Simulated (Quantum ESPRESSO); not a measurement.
# Sb (Antimony, R-3m): the Sb K absorption edge

Aim: the near-edge shape at the Sb K edge of Sb (Antimony, R-3m), and what the core hole does to it.

Method: X-ray absorption near-edge structure, plane-wave PAW LDA, one-electron final states by a Lanczos continued fraction, in Quantum ESPRESSO 7.5.

**1. The structure**

It takes space group R-3m (No. 166, trigonal). Conventional cell: a = 4.308 Å, b = 4.308 Å, c = 11.274 Å, α = 90.00°, β = 90.00°, γ = 120.00°. Nearest to Sb lie 3 Sb at 2.91 Å.

**2. Ground state of the crystal**

A plain self-consistent run shows whether there is a gap, which decides the set-up of the core-hole run.

The PAW data sets are made with ld1.x, with reconstruction data.

The input, scf.in:

```
&control
   calculation='scf', prefix='x', pseudo_dir='../pp', outdir='tmp', tprnfor=.true.
/
&system
   ibrav=0, nat=2, ntyp=2, nbnd=9
   ecutwfc=40, ecutrho=220
   occupations='smearing', smearing='mv', degauss=0.015
/
&electrons
   conv_thr=2.0e-08, electron_maxstep=120
   mixing_beta=0.5
/
ATOMIC_SPECIES
Sb3 1.0 Sb.lda-n-kjpaw.UPF
Sb 1.0 Sb.lda-n-kjpaw.UPF
CELL_PARAMETERS angstrom
  2.15420000 1.24372795 3.75800000
  -2.15420000 1.24372795 3.75800000
  0.00000000 -2.48745590 3.75800000
ATOMIC_POSITIONS crystal
Sb3  0.76651000 0.76651000 0.76651000
Sb   0.23349000 0.23349000 0.23349000
K_POINTS automatic
8 8 8 0 0 0
```

On the command line:

```sh
$ OMP_NUM_THREADS=1 mpirun --oversubscribe --bind-to none -np 4 pw.x -nk 4 -in scf.in > scf.out
```

The program printed:

```text
     [... banner and references ...]
using ibrav=0 with symmetry is DISCOURAGED, use correct ibrav instead

     G-vector sticks info
     --------------------

     Using Slab Decomposition

     bravais-lattice index     =            0
     lattice parameter (alat)  =       8.5164  a.u.
     unit-cell volume          =     407.6768 (a.u.)^3
     number of atoms/cell      =            2
     number of atomic types    =            2
     number of electrons       =        10.00
     number of Kohn-Sham states=            9
     kinetic-energy cutoff     =      40.0000  Ry
     charge density cutoff     =     220.0000  Ry
     scf convergence threshold =      2.0E-08
     mixing beta               =       0.5000
     number of iterations used =            8  plain     mixing
     Exchange-correlation= SLA  PZ   NOGX NOGC
                           (   1   1   0   0   0   0   0)

     celldm(1)=   8.516357  celldm(2)=   0.000000  celldm(3)=   0.000000
     celldm(4)=   0.000000  celldm(5)=   0.000000  celldm(6)=   0.000000

     crystal axes: (cart. coord. in units of alat)
               a(1) = (   0.478003   0.275975   0.833877 )
               a(2) = (  -0.478003   0.275975   0.833877 )
               a(3) = (   0.000000  -0.551951   0.833877 )

     reciprocal axes: (cart. coord. in units 2 pi/alat)
               b(1) = (  1.046018  0.603918  0.399739 )
               b(2) = ( -1.046018  0.603918  0.399739 )
               b(3) = ( -0.000000 -1.207837  0.399739 )

     PseudoPot. #1 for Sb:     Pseudo is Projector augmented-wave + core cor, Zval =  5.0

     PseudoPot. #2 for Sb:     Pseudo is Projector augmented-wave + core cor, Zval =  5.0

     atomic species   valence    mass     pseudopotential
     Sb3               5.00     1.00000     Sb( 1.00)
     Sb                5.00     1.00000     Sb( 1.00)

      6 Sym. Ops. (no inversion) found

   Cartesian axes

     site n.     atom                  positions (alat units)
         1        Sb3    tau(   1) = (   0.0000000  -0.0000000   1.9175243  )
         2        Sb     tau(   2) = (   0.0000000   0.0000000   0.5841056  )

     number of k points=    65  Marzari-Vanderbilt smearing, width (Ry)=  0.0150
                       cart. coord. in units 2pi/alat
        k(    1) = (   0.0000000   0.0000000   0.0000000), wk =   0.0039062
        k(    2) = (  -0.0000000  -0.1509796   0.0499674), wk =   0.0234375
        k(    3) = (  -0.0000000  -0.3019592   0.0999348), wk =   0.0234375
        k(    4) = (  -0.0000000  -0.4529389   0.1499023), wk =   0.0234375
        k(    5) = (   0.0000000   0.6039185  -0.1998697), wk =   0.0117188
[...]
k(   63) = (   0.9152653   0.5284287  -0.2498371), wk =   0.0234375
        k(   64) = (   0.9152653   0.3774491  -0.1998697), wk =   0.0234375
        k(   65) = (   0.0000000   0.0000000  -0.5996091), wk =   0.0039062

     Dense  grid:    22455 G-vectors     FFT dimensions: (  45,  45,  45)

     Smooth grid:    13955 G-vectors     FFT dimensions: (  36,  36,  36)

     Initial potential from superposition of free atoms

     starting charge       9.9990, renormalised to      10.0000
     Starting wfcs are    8 randomized atomic wfcs +    1 random wfcs
     Checking if some PAW data can be deallocated...

     per-process dynamical memory:    41.0 Mb

     Self-consistent Calculation

     iteration #  1     ecut=    40.00 Ry     beta= 0.50
     Davidson diagonalization with overlap
     ethr =  1.00E-02,  avg # of iterations =  6.6

     Threshold (ethr) on eigenvalues was too large:
     Diagonalizing with lowered threshold

     Davidson diagonalization with overlap
     ethr =  7.32E-05,  avg # of iterations =  5.8

     total energy              =    -673.24289197 Ry
     estimated scf accuracy    <       0.00736314 Ry

     iteration #  2     ecut=    40.00 Ry     beta= 0.50
     Davidson diagonalization with overlap
[...]
12.6586

          k = 0.0000 0.6039-0.1999 (  1762 PWs)   bands (ev):

    -3.9729  -3.2432   4.5138   4.6295   6.1549   6.1871   6.5984   6.9394
    14.1236

          k =-0.1308-0.0755 0.0999 (  1740 PWs)   bands (ev):

[...]
k =-0.1308-0.2265 0.1499 (  1745 PWs)   bands (ev):

[...]
k =-0.1308 0.6794-0.1499 (  1754 PWs)   bands (ev):

[...]
k =-0.1308 0.5284-0.0999 (  1749 PWs)   bands (ev):

[...]
k =-0.1308 0.3774-0.0500 (  1747 PWs)   bands (ev):

[...]
k =-0.1308 0.2265 0.0000 (  1734 PWs)   bands (ev):

[...]
k =-0.2615 0.7549-0.0999 (  1738 PWs)   bands (ev):

[...]
k =-0.2615 0.6039-0.0500 (  1746 PWs)   bands (ev):

[...]
k =-0.2615 0.4529 0.0000 (  1744 PWs)   bands (ev):

[...]
k =-0.3923 0.8304-0.0500 (  1738 PWs)   bands (ev):

[...]
k =-0.3923 0.6794 0.0000 (  1736 PWs)   bands (ev):

[...]
k = 0.5230 0.3020-0.3997 (  1738 PWs)   bands (ev):

[...]
k =-0.0000 0.0000 0.1499 (  1737 PWs)   bands (ev):

[...]
k = 0.0000 0.7549-0.0999 (  1751 PWs)   bands (ev):

[...]
k = 0.0000 0.6039-0.0500 (  1757 PWs)   bands (ev):

[...]
k = 0.0000 0.4529 0.0000 (  1746 PWs)   bands (ev):

[...]
k = 0.0000 0.3020 0.0500 (  1736 PWs)   bands (ev):

[...]
k =-0.1308 0.8304-0.0500 (  1739 PWs)   bands (ev):

[...]
k =-0.1308 0.6794 0.0000 (  1746 PWs)   bands (ev):

[...]
k = 0.6538 0.3774-0.3498 (  1740 PWs)   bands (ev):

[...]
k = 0.6538-0.0755-0.1999 (  1750 PWs)   bands (ev):

[...]
k =-0.0000-0.1510 0.3498 (  1739 PWs)   bands (ev):

[...]
k = 0.0000 0.9059 0.0000 (  1742 PWs)   bands (ev):

[...]
k = 0.0000 0.7549 0.0500 (  1745 PWs)   bands (ev):

[...]
k = 0.0000 0.6039 0.0999 (  1744 PWs)   bands (ev):

[...]
k =-0.1308-0.0755 0.3997 (  1735 PWs)   bands (ev):

[...]
k =-0.1308 0.9814 0.0500 (  1736 PWs)   bands (ev):

[...]
k =-0.1308 0.8304 0.0999 (  1742 PWs)   bands (ev):

[...]
k =-0.1308 0.6794 0.1499 (  1742 PWs)   bands (ev):

[...]
k =-0.0000-0.0000 0.4497 (  1745 PWs)   bands (ev):

[...]
k = 0.0000 1.0569 0.0999 (  1719 PWs)   bands (ev):

[...]
k = 0.0000 0.9059 0.1499 (  1733 PWs)   bands (ev):

[...]
k = 0.9153 0.5284-0.2498 (  1722 PWs)   bands (ev):

    -4.7155  -2.4193   3.5711   4.4113   5.4076   7.5665   7.5825   8.9530
    12.3662

          k = 0.9153 0.3774-0.1999 (  1724 PWs)   bands (ev):

    -4.4045  -2.3844   2.3995   3.2443   6.0972   6.6632   9.6443  10.2408
    12.1986

          k = 0.0000 0.0000-0.5996 (  1712 PWs)   bands (ev):

    -4.7947  -2.5839   5.1372   5.1372   5.8970   6.5742   6.5742   7.5400
    13.5056

     the Fermi energy is     6.5032 ev

!    total energy              =    -673.24266660 Ry
     total all-electron energy =    -25904.578345 Ry
     estimated scf accuracy    <          4.7E-09 Ry
     smearing contrib. (-TS)   =      -0.00013834 Ry
     internal energy E=F+TS    =    -673.24252826 Ry

     The total energy is F=E-TS. E is the sum of the following terms:
     one-electron contribution =       8.83880572 Ry
     hartree contribution      =       0.92588873 Ry
     xc contribution           =     -24.55565187 Ry
     ewald contribution        =     -23.96766339 Ry
     one-center paw contrib.   =    -634.48390745 Ry

     convergence has been achieved in   6 iterations

     Forces acting on atoms (cartesian axes, Ry/au):

     atom    1 type  1   force =    -0.00000000   -0.00000000   -0.00174251
     atom    2 type  2   force =     0.00000000    0.00000000    0.00174251

     Total force =     0.002464     Total SCF correction =     0.000004

     XML data file, charge density, pseudopotentials, collected wavefunctions

=------------------------------------------------------------------------------=
   JOB DONE.
=------------------------------------------------------------------------------=
```

Run time: 5.3 s. Hardware: 4 MPI ranks of INTEL XEON PLATINUM 8581C at 2.10GHz (Emerald Rapids), shared host; peak memory 0.09 GiB; 21 s of CPU time.

Absorbing atoms carry a label of their own (element plus a letter or digit), as the spectrum program needs them as separate species.

The mesh shows no gap, so the system is treated as a metal and the core electron is put at the Fermi level (neutral cell).

**3. Spectrum without a core hole, Sb atom 1**

Without a hole the spectrum is the empty density of states of the right symmetry on the absorber, weighted by matrix elements. It needs only the small cell and serves as the baseline.

The absorber has 3 Sb at 2.91 Å and 3 Sb at 3.35 Å (distorted octahedral, site symmetry 3m).

The input, xspectra.in:

```
&input_xspectra
   calculation='xanes_dipole', edge='K'
   prefix='x', outdir='tmp', xiabs=1, xe0=6.5032
   xonly_plot=.false., x_save_file='xanes.sav'
   xniter=3000, xcheck_conv=20, xerror=0.005
   xcoordcrys=.false., xepsilon(1)=1, xepsilon(2)=0, xepsilon(3)=0
/
&plot
   xnepoint=501, xemin=-10, xemax=70, terminator=.true., cut_occ_states=.true.
   xgamma=0.4
/
&pseudos
   filecore='../Sb.wfc'
/
&cut_occ
   cut_desmooth=0.1, cut_stepl=0.05, cut_stepu=0.05, cut_ierror=1e-5
/
7 7 7 0 0 0
```

On the command line:

```sh
$ OMP_NUM_THREADS=1 mpirun --oversubscribe --bind-to none -np 4 xspectra.x -nk 4 -in xspectra.in > xspectra.out
```

The program printed:

```text
     [... banner and references ...]
Reading input_file

     calculation: xanes_dipole

     xepsilon  [cartesian coordinates]:   1.000000   0.000000   0.000000

     xonly_plot: FALSE
        => complete calculation: Lanczos + spectrum plot

     filecore (core-wavefunction file): ../Sb.wfc

     main plot parameters:
        cut_occ_states: TRUE
        gamma_mode:  constant
        -> using xgamma [eV]:  0.40
        xemin [eV]: -10.00
        xemax [eV]:  70.00
        xnepoint:  501
        xe0 [eV]:   6.503200 (energy zero read in input file)

[...]
x_save_file name:
     ->  xanes.sav
     x_save_file version:  2

     ... End STEP 1 ...

     ... Begin STEP 2 ...

     The spectrum is calculated using the following parameters:
        xe0 [eV]:    6.5032
        the occupied states are elimintate from the spectrum
        xemin [eV]: -10.00
        xemax [eV]:  70.00
        xnepoint:  501
        constant broadening parameter [eV]:    0.400
        Core level energy [eV]: -0.3049E+05
         (from electron binding energy of neutral atoms in X-ray data booklet)

     Cross-section successfully written in xanes.dat

     ... End STEP 2 ...

                                END JOB XSpectra
```

Wall time 56 s (4 MPI ranks); peak memory 0.08 GiB; 3.7 min of CPU time.

The core hole lives too briefly for so narrow a line (tabulated full width 9.2 eV). The run keeps xgamma small, and the tables are broadened afterwards: Lorentzian half width 4.58 eV (not a setting of the program: the run's 0.4 eV curve was folded afterwards with a further Lorentzian).

The Sb K spectrum, Sb atom 1, no core hole (energy from the energy zero of the input (xe0, at the border of filled and empty states); intensity scaled to a mean of 1 over the first 20 eV; folded afterwards to Lorentzian half width 4.58 eV; the points at xe0, where the cut of filled states can leave a spike, are interpolated; polarised curves are means over the symmetry-equivalent atoms):

```
E (eV)  isotropic  ε ⊥ c  ε ∥ c
  -2.0       0.62   0.63   0.60
  -1.4       0.69   0.70   0.67
  -0.8       0.77   0.77   0.75
  -0.2       0.85   0.85   0.83
   0.4       0.92   0.93   0.90
   1.0       0.99   1.00   0.97
   1.6       1.06   1.07   1.04
   2.2       1.10   1.11   1.09
   2.8       1.14   1.15   1.12
   3.4       1.16   1.17   1.14
   4.0       1.16   1.17   1.15
   4.6       1.16   1.17   1.14
   5.2       1.14   1.15   1.12
   5.8       1.12   1.13   1.10
   6.4       1.09   1.10   1.07
   7.0       1.06   1.07   1.04
   7.6       1.03   1.04   1.01
   8.2       1.01   1.02   0.98
   8.8       0.99   1.00   0.96
   9.4       0.97   0.99   0.95
  10.0       0.96   0.97   0.94
  10.6       0.95   0.96   0.93
  11.2       0.94   0.95   0.93
  11.8       0.94   0.94   0.93
  12.4       0.93   0.93   0.93
  13.0       0.93   0.93   0.93
  13.6       0.93   0.92   0.93
  14.2       0.92   0.92   0.93
  14.8       0.92   0.92   0.94
  15.4       0.92   0.92   0.94
  16.0       0.93   0.92   0.95
  16.6       0.93   0.92   0.95
  17.2       0.93   0.92   0.95
  17.8       0.94   0.93   0.96
  18.4       0.94   0.94   0.96
  19.0       0.95   0.94   0.97
  19.6       0.96   0.95   0.97
  20.2       0.96   0.96   0.97
  20.8       0.97   0.96   0.97
  21.4       0.97   0.97   0.97
  22.0       0.97   0.97   0.97
  22.6       0.97   0.98   0.97
  23.2       0.97   0.98   0.96
  23.8       0.97   0.97   0.96
  24.4       0.96   0.97   0.95
  25.0       0.96   0.96   0.94
  25.6       0.95   0.96   0.94
  26.2       0.94   0.95   0.93
  26.8       0.94   0.95   0.92
  27.4       0.93   0.94   0.91
  28.0       0.92   0.93   0.91
  28.6       0.92   0.93   0.90
  29.2       0.91   0.92   0.90
  29.8       0.91   0.92   0.89
  30.4       0.91   0.91   0.89
  31.0       0.90   0.91   0.89
  31.6       0.90   0.91   0.89
```

Main maxima below 30 eV (height): 3.9 eV (1.17) and 22.5 eV (0.97). A K edge sees empty p states on the absorber.

**4. Reference energy of the supercell**

The photon energy needs a difference of total energies, so the cell and mesh of the coming hole run are first run without a hole.

The input, scf.in:

```
&control
   calculation='scf', prefix='x', pseudo_dir='../pp', outdir='tmp', tprnfor=.true.
/
&system
   ibrav=0, nat=8, ntyp=1, nbnd=24
   ecutwfc=40, ecutrho=220
   occupations='smearing', smearing='mv', degauss=0.015
/
&electrons
   conv_thr=8.0e-08, electron_maxstep=120
   mixing_beta=0.5
/
ATOMIC_SPECIES
Sb 1.0 Sb.lda-n-kjpaw.UPF
CELL_PARAMETERS angstrom
  4.30840000 2.48745590 -3.75800000
  4.30840000 -2.48745590 3.75800000
  0.00000000 -4.97491180 -3.75800000
ATOMIC_POSITIONS crystal
Sb   0.23349000 0.76651000 0.23349000
Sb   0.73349000 0.76651000 0.73349000
Sb   0.23349000 0.26651000 0.73349000
Sb   0.73349000 0.26651000 0.23349000
Sb   0.76651000 0.23349000 0.76651000
Sb   0.26651000 0.23349000 0.26651000
Sb   0.76651000 0.73349000 0.26651000
Sb   0.26651000 0.73349000 0.76651000
K_POINTS automatic
4 4 4 0 0 0
```

On the command line:

```sh
$ OMP_NUM_THREADS=1 mpirun --oversubscribe --bind-to none -np 4 pw.x -nk 4 -in scf.in > scf.out
```

The program printed:

```text
     [... banner and references ...]
[banner, memory and clock lines left out]
Found identity + ( -0.5000  0.0000 -0.5000) symmetry
     This is a supercell, fractional translations are disabled
     using ibrav=0 with symmetry is DISCOURAGED, use correct ibrav instead

     G-vector sticks info

     bravais-lattice index     =            0
     lattice parameter (alat)  =      11.7820  a.u.
     unit-cell volume          =    1630.7074 (a.u.)^3
[...]
atom    3 type  1   force =    -0.00000626   -0.00000361   -0.00024200
[...]
atom    7 type  1   force =     0.00000626    0.00000361    0.00024200
     atom    8 type  1   force =     0.00000000   -0.00000723    0.00024200

     Total force =     0.000675     Total SCF correction =     0.000226
     SCF correction compared to forces is large: reduce conv_thr to get better values

     XML data file, charge density, pseudopotentials, collected wavefunctions
[key lines of the parts left out:]
!    total energy              =   -2692.96898094 Ry
the Fermi energy is     6.1805 ev
convergence has been achieved in   7 iterations
```

It took 17 s on 4 MPI ranks; peak memory 0.19 GiB.

Reference energy: -1409798.951 eV with the cores included.

**5. The atom with a core hole**

The final state has one core electron fewer, so a PAW data set is made for an atom with that hole.

The input, Sb.lda-n-kjpaw-1sch.ld1.in:

```
&input
   title='Sb', zed=51., rel=1, iswitch=3, dft='PZ',
   config='1s1 2s2 2p6 3s2 3p6 3d10 4s2 4p6 5s2 5p4 4d10 5d-1'
/
&inputp
   file_pseudopw='Sb.lda-n-kjpaw-1sch.UPF', author='',
   lpaw=.true.,
   pseudotype=3,
   lloc=-1,
   rcloc=2.1,
   which_augfun='PSQ',
   rmatch_augfun_nc=.true.,
   nlcc=.true.,
   new_core_ps=.true.,
   rcore=2.0,
   tm=.true.,
   zval=6,
   lgipaw_reconstruction=.true., use_paw_as_gipaw=.true.
/
6
5S  1  0  2.00  0.00  1.70  2.10  0.0
5S  1  0  0.00  6.30  1.70  2.10  0.0
5P  2  1  4.00  0.00  1.70  2.50  0.0
5P  2  1  0.00  6.30  1.70  2.50  0.0
5D  3  2  0.00  0.50  1.70  2.60  0.0
5D  3  2  0.00  4.30  1.70  2.60  0.0
```

On the command line:

```sh
$ ld1.x < Sb.lda-n-kjpaw-1sch.ld1.in > Sb.lda-n-kjpaw-1sch.ld1.out
```

The program printed:

```text
     [... banner and references ...]
PAW data will be used for GIPAW calculation
     --------------------------- All-electron run ----------------------------

     Sb
     scalar relativistic calculation

     atomic number is 51.00
     dft =PZ   lsd =0 sic =0 latt =0  beta=0.20 tr2=1.0E-14
     Exchange-correlation= PZ
                           (   1   1   0   0   0   0   0)
     mesh =1243 r(mesh) =  98.80758 a.u. xmin = -7.00 dx = 0.01250
     1 Ry =  13.60569312 eV, c = 137.03599908

     n l     nl                  e(Ry)          e(Ha)          e(eV)
     1 0     1S 1( 1.00)     -2274.4241     -1137.2121    -30945.1168
     2 0     2S 1( 2.00)      -351.7115      -175.8557     -4785.2784
     2 1     2P 1( 6.00)      -319.2742      -159.6371     -4343.9470
[...]
3 2     3D 1(10.00)       -41.2815       -20.6408      -561.6638
[...]
4 2     4D 1(10.00)        -3.0857        -1.5428       -41.9825

     final scf error:  9.9E-15 reached in  40 iterations

     Etot =  -10703.794606 Ry,   -5351.897303 Ha, -145632.544664 eV

     Ekin =   11110.148294 Ry,    5555.074147 Ha,  151161.268246 eV
     Encl =  -26407.784882 Ry,  -13203.892441 Ha, -359296.217158 eV
     Eh   =    4891.750838 Ry,    2445.875419 Ha,   66555.660740 eV
     Exc  =    -297.908857 Ry,    -148.954429 Ha,   -4053.256491 eV

     normalization and overlap integrals

     s(1S/1S) =  1.000000  <r> =   0.0283  <r2> =    0.0011  r(max) =   0.0182
     s(1S/2S) = -0.014058
     s(1S/3S) = -0.005920
     s(1S/4S) = -0.002697
[...]
s(2S/2S) =  1.000000  <r> =   0.1210  <r2> =    0.0173  r(max) =   0.1021
[...]
s(2P/2P) =  1.000000  <r> =   0.1050  <r2> =    0.0135  r(max) =   0.0815
[...]
Ekin =   11110.148294 Ry,    5555.074147 Ha,  151161.268246 eV
     Encl =  -26407.784882 Ry,  -13203.892441 Ha, -359296.217158 eV
     Eh   =    4891.750838 Ry,    2445.875419 Ha,   66555.660740 eV
     Exc  =    -297.908857 Ry,    -148.954429 Ha,   -4053.256491 eV

     normalization and overlap integrals

[...]
s(3S/5S) = -0.000373
[...]
s(3P/5P) = -0.000259
     s(3D/3D) =  1.000000  <r> =   0.2968  <r2> =    0.1043  r(max) =   0.2389
     s(3D/4D) = -0.000624
     s(4S/4S) =  1.000000  <r> =   0.7696  <r2> =    0.6699  r(max) =   0.7087
     s(4S/5S) = -0.000236
     s(4P/4P) =  1.000000  <r> =   0.8222  <r2> =    0.7715  r(max) =   0.7358
     s(4P/5P) = -0.000164
     s(5S/5S) =  1.000000  <r> =   2.0916  <r2> =    4.9745  r(max) =   1.7872
     s(5P/5P) =  1.000000  <r> =   2.6620  <r2> =    8.2245  r(max) =   2.1558
     s(4D/4D) =  1.000000  <r> =   0.9716  <r2> =    1.1110  r(max) =   0.8132

     ------------------------ End of All-electron run ------------------------

     ---------------------- Testing the pseudopotential ----------------------

     Sb
     scalar relativistic calculation

     atomic number is 51.00   valence charge is  6.00
     dft = SLA  PZ   NOGX NOGC   lsd =0 sic =0 latt =0  beta=0.20 tr2=1.0E-14
     mesh =1243 r(mesh) =  98.80758 xmin = -7.00 dx = 0.01250

     n l     nl             e AE (Ry)        e PS (Ry)    De AE-PS (Ry)
     1 0     5S   1( 2.00)       -1.11146       -1.11146        0.00000
     2 1     5P   1( 4.00)       -0.45102       -0.45102        0.00000

     eps = 1.2E-15  iter =  3

     Etot =  -10703.794606 Ry,   -5351.897303 Ha, -145632.544664 eV
     Etotps =  -309.189382 Ry,    -154.594691 Ha,   -4206.735848 eV

     Ekin =      34.136596 Ry,      17.068298 Ha,     464.452052 eV
     Encl =     -58.614108 Ry,     -29.307054 Ha,    -797.485563 eV
     Ehrt =      13.196984 Ry,       6.598492 Ha,     179.554119 eV
     Ecxc =    -297.908855 Ry,    -148.954427 Ha,   -4053.256456 eV
     (Ecc =      -6.663477 Ry,      -3.331739 Ha,     -90.661225 eV)

     ---------------------- End of pseudopotential test ----------------------
```

Wall time 0.97 s (1 MPI rank); peak memory 0.13 GiB.

Removing the core electron and adding it to the valence shell costs the free atom 30587.5 eV.

[end of part 1 of 3]

[Banner, clock and machine lines of the logs are left out without a mark of their own.]

[Logs are printed without paths, hosts, clocks, repeated set-up lines and the standing remarks that a program may print on its own settings, such as how far it seeks lower states.]

[Hosts, paths, dates, database ids (printed as entryN), source tags and the programs' standing remarks are cut or masked in the printed files.]

[Lists of maxima count a maximum above −3 eV only where it reaches 4 % of the highest in the window and stands out from its surroundings by 2 % of it (1.5 % where it reaches 55 %); shoulders and weaker maxima are passed over, and of the rest the first, up to two pre-edge ones and the few strongest are named.]
